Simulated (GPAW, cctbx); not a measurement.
## How far are the atoms of CsCdI2F from free atoms?

Question: by how much does bonding change the X-ray structure factors of CsCdI2F, how firmly does DFT give the change, and what does a routine refinement make of it?

The start was made by putting kin elements into a known structure type; the compound need not exist, or be stable, in this form. All numbers below are calculated.

**1. Find the equilibrium geometry**

The density hangs on the geometry, so cell and atoms are relaxed first, with the symmetry held. The cutoff is set higher than for the density because stress converges slowly with plane waves.

Settings: GPAW 26.7.0, PBE, 900 eV, 3×3×3 k-points, Fermi–Dirac width 0.05 eV, BFGS to 0.03 eV/Å.

```text
cell
1.0
     0.000000000    0.000000000    5.467000000
     5.778000000    0.000000000    0.000000000
     0.000000000    5.778000000    0.000000000
Cs I Cd F
1 2 1 1
Direct
0.000000000 0.000000000 0.000000000
0.500000000 0.500000000 0.000000000
0.500000000 0.000000000 0.500000000
0.500000000 0.500000000 0.500000000
0.000000000 0.500000000 0.500000000
```

```console
$ OMP_NUM_THREADS=1 mpirun -n 4 gpaw python run.py > gpaw.log
```

```text
BFGS:    0      -12.904568        0.810575
BFGS:    1      -12.915917        0.810422
BFGS:    2      -13.058561        0.787163
BFGS:    3      -13.188938        0.736614
...
BFGS:    7      -13.505951        0.099321
BFGS:    8      -13.508414        0.045532
BFGS:    9      -13.508858        0.028011
cell  4.5032 6.1607 6.1607  90.00 90.00 90.00
volume 170.911 A^3, largest force 0.000 eV/A, largest stress 0.13 GPa
```

The cell moved far, while the k-mesh and basis were chosen for the start, so the final shape may be somewhat biased.

After 9 steps the volume has changed by -6.4 % and the energy by -0.604 eV; the largest stress left is 0.13 GPa. It took 81 s on 4 cores of Intel(R) Xeon(R) Platinum 8488C (Sapphire Rapids) (shared host), peak memory 1.3 GiB.

Relaxed structure: P4/mmm (no. 123), a = 6.1607 Å, b = 6.1607 Å, c = 4.5032 Å, α = 90.00°, β = 90.00°, γ = 90.00°.

```csv
atom,mult.,x,y,z
Cs1,1,0,0,0
I1,2,1/2,0,1/2
Cd1,1,1/2,1/2,1/2
F1,1,1/2,1/2,0
```

**2. The all-electron density**

X-rays see the whole electron density, so the PAW density is rebuilt with its core regions. Subtracting spherical free atoms from the same code cancels the cores and leaves the deformation density Δρ, the part due to bonding.

Settings: PBE, 550 eV, 4×3×3 k-points (along the axes of the calculation cell), Fermi–Dirac width 0.05 eV; primitive cell of 5 atoms.

```console
$ OMP_NUM_THREADS=1 mpirun -n 4 gpaw python run.py > gpaw.log
```

```text
|iter:   1|       0s |  -14.797474 | -0.81 |       |
|iter:   2|       1s |  -14.477012 | -2.09 | -1.23 |
|iter:   3|       1s |  -13.468299 | -0.84 | -1.27 |
...
|iter:   8|       4s |  -13.421730c| -6.28 | -3.65 |
|iter:   9|       4s |  -13.421730c| -7.27 | -4.14c|
|iter:  10|       5s |  -13.421730c| -7.75c| -4.85c|
```

```text
grid (50, 70, 70)  electrons 218.000  moved by bonding 0.968 e
deformation density beyond 0.5 A of the nuclei: max 0.167, min -0.096 e/A^3
atom        x       y       z   Voronoi charge  moment
Cs1    0.0000  0.0000  0.0000      0.134       0.00
I 2    0.5000  0.5000  0.0000     -0.194       0.00
I 3    0.5000  0.0000  0.5000     -0.194       0.00
Cd4    0.5000  0.5000  0.5000      0.512       0.00
F 5    0.0000  0.5000  0.5000     -0.257       0.00
mean inner potential of superposed free atoms 13.499 V
total magnetic moment 0.000 muB
```

Deformation density in a plane through the shortest contact of the Cd atom at the origin, in 0.01 e/Å³ (clipped at ±99); x from -1.6 to 3.9 Å, y from 2.4 down to -2.4 Å:

```text
  0   1   1  -1  -2  -2   0   1   1   0   0   0   0   1   1   0
  0   0   1   1   1   1   1   1   0   0   0   0   0   0   0   1
  0   0   0   1   2   2   1   0   0   0   0   0   0   0   0   1
  0  -1  -2  -2  -2  -2  -2  -2  -1   0   1   1   1  -1  -2  -2
  3  -1  -5  -8  -5  -5  -7  -4  -1   4   6   6   4   0  -4  -7
  7   0  -9   1   .   5  -3  -7   2   9   9   .  10   3  -5  -6
 10   3  -8  19   .   .  10  -8   4   6   .   .  -3   4  -7   2
  7   0  -9   1   .   5  -3  -7   2   9   9   .  10   3  -5  -6
  3  -1  -5  -8  -5  -5  -7  -4  -1   4   6   6   4   0  -4  -7
  0  -1  -2  -2  -2  -2  -2  -2  -1   0   1   1   1  -1  -2  -2
  0   0   0   1   2   2   1   0   0   0   0   0   0   0   0   1
  0   0   1   1   1   1   1   1   0   0   0   0   0   0   0   1
  0   1   1  -1  -2  -2   0   1   1   0   0   0   0   1   1   0
```

Atoms in or within 0.15 Å of the plane: Cd (0.0, 0.0), F (2.2, 0.0) Å. Dots mark points within about 0.45 Å of a nucleus; large values next to them are atomic features.

F gains most (-0.26 e) and Cd loses most (+0.51 e); F is the most electronegative element, but the order of the others doesn't follow electronegativity. Such charges fall far short of formal ones, since overlapping free atoms already put density on their neighbours. Along the shortest contact from the Cd atom at the map's origin, Cd–F at 2.25 Å, Δρ is -0.03 e/Å³ at the midpoint; the highest value on the line, +0.20, lies at the edge of the range, 0.5 Å from Cd, and is an atomic rather than a bond feature: density leaves the middle of this contact. At the midpoints of other shortest contacts it is +0.01 (I–Cd, 3.08 Å) e/Å³. Point values carry grid noise of about 0.01 e/Å³. The run needed 10 iterations, 10 s.

**3. Structure factors**

The Fourier components of Δρ, added to those of the free atoms, give the static X-ray structure factors; the Mott–Bethe relation turns them into the Fourier components V of the potential that fast electrons feel.

```text
static structure factors of the conventional cell: F in electrons, V (Mott-Bethe) in volts
   h  k  l      d  |F| table  |F| free   |F| DFT   change   |V| free  |V| DFT  change %
   1  0  0  6.1607     2.531     2.491     2.418   -0.073     0.500    0.425    -15.0
   0  0  1  4.5032    82.958    83.026    82.704   -0.322     3.793    3.968      4.6
   1  1  0  4.3563     5.424     5.422     5.196   -0.226     0.294    0.409     39.0
   1  0  1  3.6355    83.044    83.118    82.635   -0.482     3.857    4.028      4.4
   1  1  1  3.1310   102.754   102.780   103.271    0.490     5.053    4.924     -2.6
   2  0  0  3.0803   184.701   184.710   184.985    0.275     8.471    8.401     -0.8
   2  1  0  2.7551     1.925     1.834     2.048    0.213     0.034    0.010    -71.3
   2  0  1  2.5424    73.357    73.399    73.109   -0.290     2.878    2.928      1.7
   2  1  1  2.3502    74.732    74.752    74.642   -0.110     2.851    2.867      0.6
   0  0  2  2.2516   168.315   168.306   168.489    0.183     6.756    6.731     -0.4
   2  2  0  2.1781   166.370   166.360   166.387    0.027     6.570    6.567     -0.1
   1  0  2  2.1148     1.332     1.198     1.494    0.296     0.096    0.061    -36.9
   3  0  0  2.0536     1.240     1.106     1.191    0.085     0.101    0.092     -9.5
   1  1  2  2.0002     3.904     3.796     4.135    0.339     0.236    0.200    -15.4
```

The largest X-ray change is +0.49 e on 111, 0.5 % of |F|. For electrons V goes as (Z − F)/g², so a change of F counts against Z − F, which is small at low angle and wherever the atoms' terms cancel: |V| of 110 moves by +39.0 % (0.29 to 0.41 V) against -4.2 % in |F|. The last three rows still change by up to 0.34 e; the table stops while the angles are still low. The tabulated Hartree–Fock atoms differ from the free DFT atoms by up to 0.13 e, so the choice of reference atom matters too.

**4. Which functional?**

The same geometry is run with other functionals, to see whether the bonding signal is larger than the spread between approximations. Free atoms are LDA for LDA and PBE otherwise. Any other changed setting is in the row's label.

| run | ΔF 111 (e) | ΔF 101 (e) | ΔF 001 (e) | q(F) (e) | moved (e) | time |
| --- | --- | --- | --- | --- | --- | --- |
| PBE | +0.490 | -0.482 | -0.322 | -0.257 | 0.968 | 10 s |
| LDA | +0.441 | -0.480 | -0.353 | -0.273 | 0.884 | 9 s |
| revPBE | +0.520 | -0.478 | -0.304 | -0.250 | 1.053 | 9.6 s |

At the base's settings ΔF(111) spans +0.441 to +0.520 e, a spread of 16 % of the PBE value; over the three listed reflections the spread is at most 16 %, so sign and size hold across the functionals. Times are from shared hosts.

**5. What a spherical-atom refinement makes of it**

Routine crystallography fits spherical atoms. To see the bias, intensities are simulated from tabulated atoms plus the DFT change ΔF, so that bonding alone can misfit (11226 reflections of the full sphere, merged to the counts below, to 0.4 Å, 0.5 % proportional noise plus counting noise, assumed isotropic U as listed, Δρ smeared by the mean U) and refined with cctbx over different ranges.

| range | data | R1 | GooF | U Cs1 (true 0.0061) | U I1 (true 0.0062) | U Cd1 (true 0.0064) | U F1 (true 0.011) | largest shift (Å) | Δρ max, min (e/Å³) |
| --- | --- | --- | --- | --- | --- | --- | --- | --- | --- |
| all data | 876 | 0.0043 | 0.99 | 0.0061 | 0.0062 | 0.0064 | 0.0110 | 0.0000 | 0.44, -0.46 |
| low resolution, d > 0.84 | 117 | 0.0029 | 1.16 | 0.0061 | 0.0063 | 0.0064 | 0.0105 | 0.0000 | 0.18, -0.17 |
| high order, d < 0.75 | 717 | 0.0050 | 0.97 | 0.0061 | 0.0062 | 0.0064 | 0.0110 | 0.0000 | 0.44, -0.42 |
| occupancies free, d > 0.7 | 189 | 0.0027 | 1.03 | 0.0062 | 0.0062 | 0.0064 | 0.0117 | 0.0000 | 0.23, -0.20 |

With all data GooF is 0.99, so at this noise the bonding hardly shows; the top residual peak lies 0.52 Å from F and 1.74 Å from Cd. No U is off by more than 3 s.u. at low resolution. Symmetry fixes every coordinate, so the shifts are zero by construction. With Cs1 held at 1 and the scale free, the other occupancies refine to I1 0.999(0.001), Cd1 1.000(0.001) and F1 1.021(0.006), on sites that are all full: they absorb part of the misfit, and only ratios to the fixed site mean anything.

**6. Answer**

Bonding moves 0.97 e in the primitive cell of CsCdI2F and changes the structure factors of the conventional cell in the table above by at most 0.49 e (111, 0.5 %), and among reflections above 2 % of the strongest by up to 8.9 % (112). The shortest bond, Cd–F, has Δρ = -0.03 e/Å³ at its midpoint, a depletion. At the base's settings ΔF(111) spans +0.441 to +0.520 e, a spread of 16 % of the PBE value; over the three listed reflections the spread is at most 16 %, so sign and size hold across the functionals. With all data GooF is 0.99, so at this noise the bonding hardly shows. Limits: static density, frozen cores, no spin–orbit coupling.

[Outputs are excerpts: Python notices, other lines and further rows are left out; steps that failed or that the build refused (PBEsol, TPSS) are not shown.]

[Logs are printed without paths, hosts, clocks, repeated set-up lines and the standing remarks that a program may print on its own settings, such as how far it seeks lower states.]
